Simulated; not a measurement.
The system is Cu(100).

The structure is that after relaxation.

The cell holds 4 atoms: 4 Cu. Its edges and angles: a = 2.553 Å, b = 2.553 Å, c = 23.415 Å, α = 90.0°, β = 90.0°, γ = 90.0°. Vacuum lies along c.

```xyz
4
Lattice="2.5527 0.0000 0.0000 0.0000 2.5527 0.0000 0.0000 0.0000 23.4150" Properties=species:S:1:pos:R:3
Cu    1.2763    1.2763    9.0000
Cu    0.0000    0.0000   10.8050
Cu    1.2763    1.2763   12.6413
Cu    0.0000    0.0000   14.4180
```

Computed with an electronic-structure code: plane-wave DFT, PBE, built-in PAW. Run with cutoff 420 eV, 12×12×1 k-mesh, smearing width 0.1 eV, metal Cu, face 100, adsorbate Li, site hollow, 4 layers, coverage 0, PAW set soft 2. Values taken over the cell's volume include its vacuum.

Running mean over 1.805 Å of the planar mean; the ramp of the sawtooth is left out.

Q: Predict the electron's electrostatic potential energy less the Fermi level against z.

In the vacuum the potential turns flat, and its height over the Fermi level, 4.58 eV, is the work function of the face beside that plateau.

The electron's electrostatic potential energy less the Fermi level by z:

| z (Å) | electron's electrostatic potential energy less the Fermi level (eV) |
| --- | --- |
| 3.0 | 4.58 |
| 3.5 | 4.58 |
| 4.0 | 4.58 |
| 4.5 | 4.58 |
| 5.0 | 4.58 |
| 5.5 | 4.57 |
| 6.0 | 4.54 |
| 6.5 | 4.45 |
| 7.0 | 4.10 |
| 7.5 | 2.70 |
| 8.0 | -1.44 |
| 8.5 | -6.20 |
| 9.0 | -8.30 |
| 9.5 | -8.63 |
| 10.0 | -8.72 |
| 10.5 | -8.78 |
| 11.0 | -8.72 |
| 11.5 | -8.54 |
| 12.0 | -8.55 |
| 12.5 | -8.77 |
| 13.0 | -8.94 |
| 13.5 | -9.00 |
| 14.0 | -8.80 |
| 14.5 | -8.20 |
| 15.0 | -5.53 |
| 15.5 | -0.619 |
| 16.0 | 3.08 |
| 16.5 | 4.18 |
| 17.0 | 4.46 |
| 17.5 | 4.54 |
| 18.0 | 4.56 |
| 18.5 | 4.57 |
| 19.0 | 4.57 |
| 19.5 | 4.57 |
| 20.0 | 4.57 |

Measured cost of this study's runs, whether or not they are used above (PBE, cutoff 420 eV), all on 4 threads of Arm Neoverse V2, shared host:

| run | formula | atoms | k-mesh | wall time |
| --- | --- | --- | --- | --- |
| relaxation of atoms | Cu | 4 | 12×12×1 | 15 s |
| relaxation of atoms | LiCu36 | 37 | 4×4×1 | 9.6 min |
| relaxation of atoms and DOS | LiCu16 | 17 | 6×6×1 | 2.4 min |
| relaxation of atoms and DOS | LiCu8 | 18 | 6×6×1 | 2.4 min |
| relaxation of atoms | LiCu4 | 5 | 12×12×1 | 24 s |

[Logs are printed without paths, hosts, clocks, repeated set-up lines and the standing remarks that a program may print on its own settings, such as how far it seeks lower states.]

[Hosts, paths, dates, database ids (printed as entryN), source tags and the programs' standing remarks are cut or masked in the printed files.]

[Maps of the electrostatic potential energy from the program leave out the sawtooth potential of an applied field or a dipole correction, so their vacuum need not be flat; planar profiles and work functions include it.]
